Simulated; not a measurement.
# Random wurtzite alloy of AlN and GaN (72 atoms) in motion

Aim: follow random wurtzite alloy of AlN and GaN (72 atoms) for a short time with forces from DFT, then look at structure and electrons in the last frame.

Calculated with an electronic-structure code; Kohn-Sham DFT, PBE, PAW (set soft_2), plane waves.

## Step 1: The starting structure

The cell holds 72 atoms: 27 Ga, 36 N and 9 Al. Its edges and angles: a = 9.509 Å, b = 9.509 Å, c = 10.268 Å, α = 90.0°, β = 90.0°, γ = 120.0°. It derives from AlN (wurtzite) and GaN, repeated 3×3×2. Wurtzite AlN, 3 x 3 x 2 conventional cells, 27 of 36 Al sites given to Ga at random (x = 0.750), lattice by Vegard's rule (a = 3.17 Å, c = 5.134 Å); not relaxed, displaced by a Gaussian of 0.02 Å.

Structure file:

```xyz
72
Lattice="9.5094 0.0000 0.0000 -4.7547 8.2354 0.0000 0.0000 0.0000 10.2684" Properties=species:S:1:pos:R:3 pbc="T T T"
Ga    0.0067    0.0173    0.0108
N    -0.0149    1.8536    0.6291
Al   -0.0002    1.8296    2.5480
N     9.4713    0.0129    3.1806
Ga    0.0060    0.0132    5.1253
N    -0.0259    1.8483    5.7636
Al   -0.0129    1.8443    7.6732
N     0.0059    0.0386    8.3169
Ga    7.9039    2.7701    0.0045
N    -1.6292    4.5484    0.6272
Ga   -1.6031    4.5677    2.5519
N     7.9074    2.7552    3.1999
Ga   -1.5893    2.7814    5.0982
N    -1.5891    4.5688    5.7709
Al   -1.6094    4.5471    7.7006
N     7.9123    2.7585    8.3194
Ga    6.3123    5.4764   10.2414
N    -3.1663    7.3096    0.6079
Al   -3.1890    7.3239    2.6058
N     6.3191    5.4732    3.1856
Ga    6.2958    5.4677    5.1604
N    -3.1655    7.3186    5.7817
Ga   -3.1434    7.3303    7.6920
N    -3.1708    5.5203    8.2974
Al    3.2015    0.0086    0.0056
N     3.1929    1.8342    0.6192
Al    3.1681    1.8697    2.5486
N    -1.6046    8.2257    3.2108
Ga   -1.5727    8.2195    5.1550
N     3.1872    1.8066    5.7401
Ga    3.1788    1.8283    7.6915
N     3.1548    0.0002    8.3474
Ga    1.6205    2.7390   10.2623
N     1.5840    4.5974    0.6392
Al    1.5956    4.5487    2.5578
N     1.5786    2.7738    3.2223
Ga    1.6038    2.7637    5.1562
N     1.6042    4.6294    5.7560
Ga    1.6247    4.6081    7.7204
N     1.5955    2.7645    8.2957
Ga   -0.0346    5.4881   10.2568
N    -0.0010    7.3198    0.6751
Ga   -0.0135    7.2979    2.5678
N    -0.0142    5.4890    3.1871
Al   -0.0045    5.4812    5.1369
N    -0.0305    7.3149    5.7751
Ga    0.0066    7.3428    7.6892
N     0.0200    5.5151    8.3187
Ga    6.3587    0.0281    0.0183
N     6.3532    1.8542    0.5930
Ga    6.3536    1.8318    2.5502
N     1.6092    8.2202    3.2112
Ga    6.3329    0.0311    5.1609
N     6.2989    1.8596    5.7857
Ga    6.3915    1.8165    7.7370
N     6.3405    0.0287    8.3286
Ga    4.7472    2.7427   10.2506
N     4.7449    4.5765    0.6490
Al    4.7369    4.5583    2.5584
N     4.7679    2.7391    3.1794
Ga    4.7426    2.7394    5.1019
N     4.7586    4.5967    5.7679
Ga    4.7368    4.5696    7.6898
N     4.7450    2.7306    8.3414
Ga    3.1599    5.4888    0.0161
N     3.1727    7.3797    0.6229
Ga    3.1675    7.3004    2.5611
N     3.1886    5.4819    3.1902
Ga    3.1979    5.4431    5.1633
N     3.1953    7.3138    5.7213
Ga    3.1605    7.3266    7.6886
N     3.1512    5.4822    8.3271
```

Before any run, some limits are plain. The host structure and its lattice constant were typed by rule, without a check against the phase diagram. Sampling is at Γ alone, for a cell whose shortest periodic width is 8 Å.

## Step 2: Dynamics started at 600 K

Without a thermostat the total energy must stay constant, which tests forces and time step. The time step is 1.0 fs.

File input.yaml:

```yaml
crystal:
  lattice:
    - [9.5094, 0.0, 0.0]
    - [-4.7547, 8.23538, 0.0]
    - [0.0, 0.0, 10.2684]
  atoms:
    - { symbol: Ga, position: [0.00175, 0.0021, 0.00105] }
    - { symbol: "N", position: [0.11097, 0.22508, 0.06127] }
    - { symbol: Al, position: [0.11106, 0.22216, 0.24814] }
    - { symbol: "N", position: [0.99678, 0.00157, 0.30975] }
    [... 62 atom lines left out ...]
    - { symbol: Ga, position: [0.77633, 0.88647, 0.24942] }
    - { symbol: "N", position: [0.66814, 0.66565, 0.31068] }
    - { symbol: Ga, position: [0.66676, 0.66094, 0.50283] }
    - { symbol: "N", position: [0.78006, 0.88809, 0.55718] }
    - { symbol: Ga, position: [0.77718, 0.88965, 0.74876] }
    - { symbol: "N", position: [0.66422, 0.66569, 0.81094] }
kpoints:
  mp_grid: { grid: [1, 1, 1] }
hamiltonian:
  xc: pbe
scf:
  occupations: { method: fixed }
output:
  forces: true
md:
  timestep: 1.0
  n_steps: 337
  ensemble: nve
  temperature: 600
  initial_velocities: maxwell_boltzmann
  seed: 6695
```

On the command line:

```sh
$ dft run input.yaml --threads 4 --pin off --max-ram 8192MiB --backend cpu --events-out ev --progress --plain --runs-dir out
```

Numbers of over 12 decimals in the logs are rounded to 6 here.

The program printed:

```text
Warning: md: disabling space-group detection — thermal motion breaks the input geometry's symmetry, so no spatial operation reduces the k-mesh or symmetrises the density; time reversal is kept, so that k and −k are solved as one point where they differ and the mesh holds both, and exact exchange and, on two spinor components, a DFT+U term hold to it where the run has them: [...]
Engine: dft, x86_64-unknown-linux-gnu
Pseudopotentials: kind: paw
Pseudopotential: Ga, paw, valence charge 13, recommended cutoff 420 eV (normal), Ga.paw
Pseudopotential: N, paw, valence charge 5, recommended cutoff 420 eV (normal), N.paw
Pseudopotential: Al, paw, valence charge 3, recommended cutoff 420 eV (normal), Al.paw
[... 5 lines on functional and potentials left out ...]
Crystal: 72 atoms, lattice volume = 804.155 Å³
Basis set: ecut = 420 eV, 15743 PW (Γ), exchange–correlation on 128×128×144 points (8 copies of the dense FFT grid, shifted against one another)
Bands: 351, of which v1, the nominal top of the filled ones, is band 279 counted from 1 (278 counted from 0)
Symmetry: 1 space group operations
k-points: 1
[... 7 lines on functional and potentials left out ...]
Initial density: superposition of atomic densities (neutral atoms: chi_scale 0, normalization atom), corrected by the library's trained network
Initial wavefunctions: pseudopotential atomic-orbital guess
Functional: x = pbe(κ = 0.804, μ = 0.219515), c = pbe(β = 0.066725)
SCF iter   1: F=—  HF=-120845.105130 eV  |F-HF|=—  |Δ(HF+E_count)|=         —  Δρ=5.32e-3  dr2=2.19e-1  ethr=1.77e-3  ⟨swp⟩=5.0  Hψ=1006  notcnv=0  defer=69
preconditioner: auto → Resta (q_TF=auto, 2.567 Å⁻¹)  ε∞=4.7  [insulator: Δε(μ)=2.408 eV  Ē_g=16.162 eV  n_scr=224 (ndim 8)  ℏωp=30.9 eV  f_vac=0.000  ε∞_Penn≈4.7]
SCF iter   2: F=—  HF=-120845.063412 eV  |F-HF|=—  |Δ(HF+E_count)|=   4.17e-2  Δρ=2.18e-3  dr2=2.33e-2  ethr=3.92e-5  ⟨swp⟩=2.0  Hψ=651  notcnv=0  defer=70
SCF iter   3: F=—  HF=-120845.064870 eV  |F-HF|=—  |Δ(HF+E_count)|=   1.46e-3  Δρ=9.96e-4  dr2=6.36e-3  ethr=4.18e-6  ⟨swp⟩=2.0  Hψ=287  notcnv=0  defer=70
SCF iter   4: F=—  HF=-120845.066562 eV  |F-HF|=—  |Δ(HF+E_count)|=   1.69e-3  Δρ=2.48e-4  dr2=4.56e-4  ethr=1.14e-6  ⟨swp⟩=3.0  Hψ=566  notcnv=0  defer=70
SCF iter   5: F=—  HF=-120845.066474 eV  |F-HF|=—  |Δ(HF+E_count)|=   8.84e-5  Δρ=1.17e-4  dr2=8.41e-5  ethr=8.17e-8  ⟨swp⟩=2.0  Hψ=563  notcnv=0  defer=69
SCF iter   6: F=—  HF=-120845.065313 eV  |F-HF|=—  |Δ(HF+E_count)|=   1.16e-3  Δρ=3.50e-5  dr2=1.10e-5  ethr=1.51e-8  ⟨swp⟩=2.0  Hψ=564  notcnv=0  defer=66
SCF iter   7: F=—  HF=-120845.066199 eV  |F-HF|=—  |Δ(HF+E_count)|=   8.87e-4  Δρ=1.44e-5  dr2=1.50e-6  ethr=1.96e-9  ⟨swp⟩=2.0  Hψ=630  notcnv=0  defer=66
SCF iter   8: F=—  HF=-120845.066200 eV  |F-HF|=—  |Δ(HF+E_count)|=   4.94e-7  Δρ=3.15e-6  dr2=8.44e-8  ethr=2.68e-10  ⟨swp⟩=2.0  Hψ=564  notcnv=0  defer=66
SCF iter   9: F=-120845.066200 eV  HF=-120845.066200 eV  |F-HF|=1.23e-8  |Δ(HF+E_count)|=   6.77e-8  Δρ=1.62e-6  dr2=2.15e-8  ethr=1.29e-11  ⟨swp⟩=3.0  Hψ=913  notcnv=0
SCF 1 converged in 9 iterations: F = -120845.066200 eV  dr2 = 2.15e-8
  greatest PAW one-centre occupation: 0.995 electrons in one spin orbital (limit 2), on the Ga atom at site 10 (counted from 0), in its partial waves of l = 2
md step     0: t =     0.00 fs  T =   600.0 K  F+E_penalty+E_count = -120845.06619973 eV  E_kin = 5.506476 eV  conserved = -120839.55972378 eV  (9 SCF iters)
[...]
md step     1: t =     1.00 fs  T =   592.8 K  F+E_penalty+E_count = -120844.99987914 eV  E_kin = 5.440432 eV  conserved = -120839.55944672 eV  (7 SCF iters)
[...]
md step     2: t =     2.00 fs  T =   579.6 K  F+E_penalty+E_count = -120844.87836893 eV  E_kin = 5.319342 eV  conserved = -120839.55902720 eV  (7 SCF iters)
md step     3: t =     3.00 fs  T =   561.1 K  F+E_penalty+E_count = -120844.70794674 eV  E_kin = 5.149451 eV  conserved = -120839.55849539 eV  (7 SCF iters)
md step     4: t =     4.00 fs  T =   538.2 K  F+E_penalty+E_count = -120844.49685177 eV  E_kin = 4.938979 eV  conserved = -120839.55787248 eV  (7 SCF iters)
md step     5: t =     5.00 fs  T =   511.9 K  F+E_penalty+E_count = -120844.25492665 eV  E_kin = 4.697748 eV  conserved = -120839.55717874 eV  (3 SCF iters)
md step     6: t =     6.00 fs  T =   483.4 K  F+E_penalty+E_count = -120843.99320603 eV  E_kin = 4.436763 eV  conserved = -120839.55644352 eV  (3 SCF iters)
md step     7: t =     7.00 fs  T =   454.1 K  F+E_penalty+E_count = -120843.72344260 eV  E_kin = 4.167744 eV  conserved = -120839.55569837 eV  (3 SCF iters)
md step     8: t =     8.00 fs  T =   425.2 K  F+E_penalty+E_count = -120843.45756707 eV  E_kin = 3.902589 eV  conserved = -120839.55497853 eV  (3 SCF iters)
md step     9: t =     9.00 fs  T =   398.0 K  F+E_penalty+E_count = -120843.20709216 eV  E_kin = 3.652768 eV  conserved = -120839.55432432 eV  (2 SCF iters)
md step    10: t =    10.00 fs  T =   373.6 K  F+E_penalty+E_count = -120842.98248632 eV  E_kin = 3.428714 eV  conserved = -120839.55377242 eV  (7 SCF iters)
md step    11: t =    11.00 fs  T =   353.0 K  F+E_penalty+E_count = -120842.79256044 eV  E_kin = 3.239204 eV  conserved = -120839.55335599 eV  (3 SCF iters)
md step    12: t =    12.00 fs  T =   336.8 K  F+E_penalty+E_count = -120842.64392091 eV  E_kin = 3.090814 eV  conserved = -120839.55310703 eV  (3 SCF iters)
md step    13: t =    13.00 fs  T =   325.5 K  F+E_penalty+E_count = -120842.54054918 eV  E_kin = 2.987510 eV  conserved = -120839.55303944 eV  (3 SCF iters)
md step    14: t =    14.00 fs  T =   319.3 K  F+E_penalty+E_count = -120842.48355939 eV  E_kin = 2.930407 eV  conserved = -120839.55315230 eV  (3 SCF iters)
md step    15: t =    15.00 fs  T =   317.9 K  F+E_penalty+E_count = -120842.47117391 eV  E_kin = 2.917740 eV  conserved = -120839.55343414 eV  (3 SCF iters)
md step    16: t =    16.00 fs  T =   320.9 K  F+E_penalty+E_count = -120842.49892920 eV  E_kin = 2.945073 eV  conserved = -120839.55385668 eV  (3 SCF iters)
md step    17: t =    17.00 fs  T =   327.5 K  F+E_penalty+E_count = -120842.56010229 eV  E_kin = 3.005720 eV  conserved = -120839.55438189 eV  (2 SCF iters)
md step    18: t =    18.00 fs  T =   336.8 K  F+E_penalty+E_count = -120842.64631766 eV  E_kin = 3.091354 eV  conserved = -120839.55496324 eV  (3 SCF iters)
md step    19: t =    19.00 fs  T =   347.9 K  F+E_penalty+E_count = -120842.74827465 eV  E_kin = 3.192721 eV  conserved = -120839.55555326 eV  (2 SCF iters)
md step    20: t =    20.00 fs  T =   359.6 K  F+E_penalty+E_count = -120842.85651823 eV  E_kin = 3.300412 eV  conserved = -120839.55610593 eV  (8 SCF iters)
md step    21: t =    21.00 fs  T =   371.1 K  F+E_penalty+E_count = -120842.96217297 eV  E_kin = 3.405593 eV  conserved = -120839.55658007 eV  (4 SCF iters)
md step    22: t =    22.00 fs  T =   381.4 K  F+E_penalty+E_count = -120843.05756228 eV  E_kin = 3.500614 eV  conserved = -120839.55694859 eV  (3 SCF iters)
md step    23: t =    23.00 fs  T =   390.0 K  F+E_penalty+E_count = -120843.13665678 eV  E_kin = 3.579460 eV  conserved = -120839.55719703 eV  (3 SCF iters)
[...]
md step   330: t =   330.00 fs  T =   362.3 K  F+E_penalty+E_count = -120842.88150304 eV  E_kin = 3.325248 eV  conserved = -120839.55625517 eV  (7 SCF iters)
md step   331: t =   331.00 fs  T =   368.1 K  F+E_penalty+E_count = -120842.93435208 eV  E_kin = 3.377973 eV  conserved = -120839.55637878 eV  (3 SCF iters)
md step   332: t =   332.00 fs  T =   373.9 K  F+E_penalty+E_count = -120842.98795961 eV  E_kin = 3.431462 eV  conserved = -120839.55649784 eV  (3 SCF iters)
md step   333: t =   333.00 fs  T =   379.6 K  F+E_penalty+E_count = -120843.04022181 eV  E_kin = 3.483615 eV  conserved = -120839.55660646 eV  (3 SCF iters)
md step   334: t =   334.00 fs  T =   384.9 K  F+E_penalty+E_count = -120843.08920188 eV  E_kin = 3.532500 eV  conserved = -120839.55670236 eV  (3 SCF iters)
md step   335: t =   335.00 fs  T =   389.7 K  F+E_penalty+E_count = -120843.13315108 eV  E_kin = 3.576362 eV  conserved = -120839.55678922 eV  (3 SCF iters)
md step   336: t =   336.00 fs  T =   393.7 K  F+E_penalty+E_count = -120843.17048068 eV  E_kin = 3.613610 eV  conserved = -120839.55687055 eV  (3 SCF iters)
[...]
md step   337: t =   337.00 fs  T =   396.9 K  F+E_penalty+E_count = -120843.19971822 eV  E_kin = 3.642773 eV  conserved = -120839.55694477 eV  (7 SCF iters)
SCF converged after 7 iterations
Free energy (F): -120843.199718 eV
Harris-Foulkes:  -120843.199718 eV  (|F-HF|=3.39e-8)
Internal energy: -120843.199718 eV  (E = F + TS)
E sigma→0 (E₀):  -120843.199718 eV
Fermi energy:    9.192732 eV
--- Per-component energies (eV) ---
  E_band       = -101.501325
  E_kinetic    = 8131.367215
  E_local      = -60537.143498  (includes V_loc(G=0)·N_el)
  E_nonlocal   = 13313.518807
  E_hartree    = 27811.244596
  E_xc         = -4393.727749
  E_vxc        = -4593.350745  (∫ρ·V_xc dr)
  E_paw        = -62618.819925  (= ΣΔE_a)
  E_vpaw       = -12038.382252  (= ΣTr[D̂ρ^β])
  E_aug_tail   = 0.001012  (compensation charges beyond the density's cutoff)
  E_ewald      = -42549.640177
  E_smearing   = -0.000000  (= −TS)
  E_closure    = 0.000000  (closes the sum)
  Σ components = -120843.199718   (vs F -120843.199718, Δ=0.00e0)
--- Forces (eV/Å), atoms counted from 1 ---
  atom   1  Ga    -0.39027322     0.13586534     0.70493752
  atom   2  N     -1.21700883    -0.67115290     0.49829002
  atom   3  Al     1.17887982     0.12055104    -0.71338870
  atom   4  N     -0.78274707    -1.88723738     0.18916191
  atom   5  Ga    -0.34811665     0.71328695    -0.11679596
  atom   6  N     -0.83764240    -0.89194514    -0.41133242
  atom   7  Al     0.84403330     0.80248939    -0.48084252
  atom   8  N     -0.28126162    -1.53631286     1.24881465
  atom   9  Ga     0.08477207    -1.40321555     0.57544397
  atom  10  N     -0.97099986     0.58806629    -0.50149279
  atom  11  Ga    -0.60634031     0.08276699     1.25057810
  atom  12  N     -1.18379126    -0.05954039     0.36212436
  atom  13  Ga    -0.18876683     0.69149572    -0.60172796
  atom  14  N     -0.93856085     0.03859376     0.24437329
[...]
atom  71  Ga    -1.07977472     0.53175532    -0.15957253
  atom  72  N      0.23817845     0.33659395    -0.55471612
  max |Σ_I F_I| component: 1.27e-4 eV/Å
--- MD trajectory: 337 steps, t = 0.0 → 337.0 fs ---
  final state: T = 396.9 K   F+E_penalty+E_count = -120843.19971822 eV   E_kin = 3.642773 eV
  conserved energy: peak-to-peak 6.684e-3 eV (9.284e-5 eV/atom) over 337.0 fs
```

The job ended after 16 min (4 threads of AMD EPYC 7R13 (Zen 3), shared host; peak memory 1.2 GiB; 60 min of CPU time).

Reading the cycles: dr2 is the Hartree energy of the density residual (eV), the measure of convergence; HF is the Harris–Foulkes estimate of the energy, which meets the free energy F at convergence.

The program notes that it switched symmetry off.

Rows from the run:

```tsv
time (fs)	T (K)	potential (meV/atom)	conserved (meV/atom)
0.0	600	0.0	0.00
22.0	381	27.9	0.04
45.0	301	38.2	0.07
67.0	350	32.0	0.06
90.0	430	21.7	0.04
112.0	401	25.4	0.05
135.0	343	32.8	0.06
157.0	365	30.0	0.06
180.0	383	27.7	0.05
202.0	399	25.6	0.05
225.0	374	28.9	0.05
247.0	345	32.6	0.06
270.0	327	34.9	0.07
292.0	389	27.0	0.06
315.0	384	27.6	0.05
337.0	397	25.9	0.04
```

Mean square displacement from the first frame to the last: Ga 0.012 Å², N 0.016 Å², Al 0.012 Å².

Mean square displacement against time lag:

```tsv
time lag (fs)	Al (Å²)	Ga (Å²)	N (Å²)
1.0	3.0e-5	1.2e-5	7.5e-5
8.0	0.00182	7.7e-4	0.00443
15.0	0.00574	0.00259	0.0129
22.0	0.0105	0.00523	0.0205
29.0	0.0147	0.00840	0.0232
36.0	0.0176	0.0119	0.0205
43.0	0.0193	0.0154	0.0153
50.0	0.0201	0.0188	0.0121
57.0	0.0204	0.0219	0.0138
64.0	0.0204	0.0246	0.0194
71.0	0.0198	0.0268	0.0257
78.0	0.0188	0.0283	0.0292
85.0	0.0177	0.0291	0.0287
92.0	0.0169	0.0292	0.0253
99.0	0.0168	0.0288	0.0216
106.0	0.0174	0.0280	0.0199
113.0	0.0184	0.0269	0.0207
120.0	0.0192	0.0256	0.0229
127.0	0.0192	0.0241	0.0247
134.0	0.0184	0.0227	0.0251
141.0	0.0170	0.0211	0.0238
148.0	0.0154	0.0196	0.0217
155.0	0.0139	0.0181	0.0195
162.0	0.0130	0.0166	0.0176
169.0	0.0128	0.0154	0.0164
```

Over the second half of 337 fs the temperature averages 384 K with swings of 31 K r.m.s. The conserved energy stays within 0.093 meV/atom, peak to peak. From first frame to last N has the largest mean square displacement, 0.016 Å² at the end; the farthest move is 0.21 Å. The mean temperature of 384 K lies well off the 600 K of the input: without a thermostat, part of the starting kinetic energy flows into potential energy (about half from a start near a minimum). Over this window the atoms only vibrate about their places. The run spans 0.34 ps, too short for its means to be equilibrium values.

## Step 3: Structure statistics late in the run

The g(r) is a mean over the second half; what follows it is taken at the last frame.

Density 5.43 g/cm³, 11.17 Å³ an atom.

Mean of 14 frames. Pair distribution functions g(r), in bins of 0.2 Å:

```tsv
r (Å)	total	N-N	N-Ga	N-Al	Ga-Ga	Ga-Al	Al-Al
1.70	0.04	0.00	0.01	0.29	0.00	0.00	0.00
1.90	4.07	0.00	7.75	9.27	0.00	0.00	0.00
2.10	0.63	0.00	1.56	0.34	0.00	0.00	0.00
2.30	0.00	0.00	0.00	0.00	0.00	0.00	0.00
2.50	0.00	0.00	0.00	0.00	0.00	0.00	0.00
2.70	0.00	0.00	0.00	0.00	0.00	0.00	0.00
2.90	0.15	0.44	0.03	0.02	0.10	0.07	0.06
3.10	3.79	6.77	0.45	0.42	6.96	8.17	7.92
3.30	1.83	3.45	0.38	0.42	3.51	2.62	2.36
3.50	0.28	0.02	0.57	0.53	0.00	0.00	0.00
3.70	2.16	0.00	4.27	4.44	0.00	0.00	0.00
3.90	0.47	0.00	0.97	0.83	0.00	0.00	0.00
4.10	0.00	0.01	0.00	0.00	0.01	0.00	0.00
4.30	0.45	0.61	0.33	0.33	0.53	0.55	0.47
4.50	1.98	1.88	2.00	2.04	1.98	2.08	1.72
4.70	0.51	0.18	0.89	0.82	0.12	0.14	0.18
4.90	1.31	0.06	2.54	2.63	0.06	0.05	0.00
5.10	0.34	0.45	0.22	0.18	0.43	0.53	0.54
5.30	0.52	1.15	0.00	0.00	0.93	0.94	0.59
5.50	2.00	3.79	0.01	0.00	4.05	4.67	2.96
5.70	0.72	0.54	1.00	0.97	0.35	0.39	0.20
5.90	1.29	1.07	1.55	1.60	0.98	0.94	1.32
6.10	1.21	1.80	0.56	0.55	1.98	1.78	2.10
6.30	1.01	1.07	0.92	0.95	1.19	0.97	1.47
6.50	1.04	0.30	1.83	1.75	0.22	0.23	0.35
6.70	1.18	0.00	2.33	2.41	0.00	0.00	0.00
6.90	0.49	0.43	0.62	0.54	0.33	0.34	0.21
7.10	1.26	1.51	0.93	0.95	1.63	1.73	1.55
```

Bonds by pair of elements; cutoffs follow the first minimum of g(r), held within bounds set by covalent radii, and pairs that aren't listed don't count as bonded:

```tsv
pair A-B	cutoff (Å)	bonds	mean length (Å)	spread (Å)	shortest (Å)	B about A	A about B
N-Ga	2.43	108	1.96	0.048	1.84	3	4
N-Al	2.38	36	1.89	0.058	1.80	1	4
```

How many atoms have how many bonded neighbours:

```tsv
element	mean	4
Al	4	9
Ga	4	27
N	4	36
```

Bond angles (no mean is given where the spread exceeds 20°):

```tsv
angle	count	mean (°)	spread (°)
N-Ga-N	162	109	3.5
Ga-N-Ga	121	109	3.3
Al-N-Ga	82	110	3.5
N-Al-N	54	109	3.1
Al-N-Al	13	112	3.7
```

Rings of the network by King's shortest-path rule, up to 12 atoms, one path for each pair of neighbours; H, halogens, alkali and alkaline-earth atoms are left out, and the last column divides by all other atoms, bonded or not:

```tsv
ring size (atoms)	rings	per network atom
6	142	1.97
```

First main peaks of g(r), for some of the pairs, lie near 3.17 Å (N-N), 1.95 Å (N-Ga), 1.89 Å (N-Al), 3.17 Å (Ga-Ga), 3.15 Å (Ga-Al) and 3.14 Å (Al-Al). With the cutoffs above, all Al atoms have 4, all Ga atoms have 4 and all N atoms have 4 bonded neighbours. The N-Ga-N angle averages 109° with a spread of 4°. All rings counted have 6 atoms.

(Continued in part 2 of 2.)

[Logs are printed without paths, hosts, clocks, repeated set-up lines and the standing remarks that a program may print on its own settings, such as how far it seeks lower states.]

[Hosts, paths, dates, database ids (printed as entryN), source tags and the programs' standing remarks are cut or masked in the printed files.]
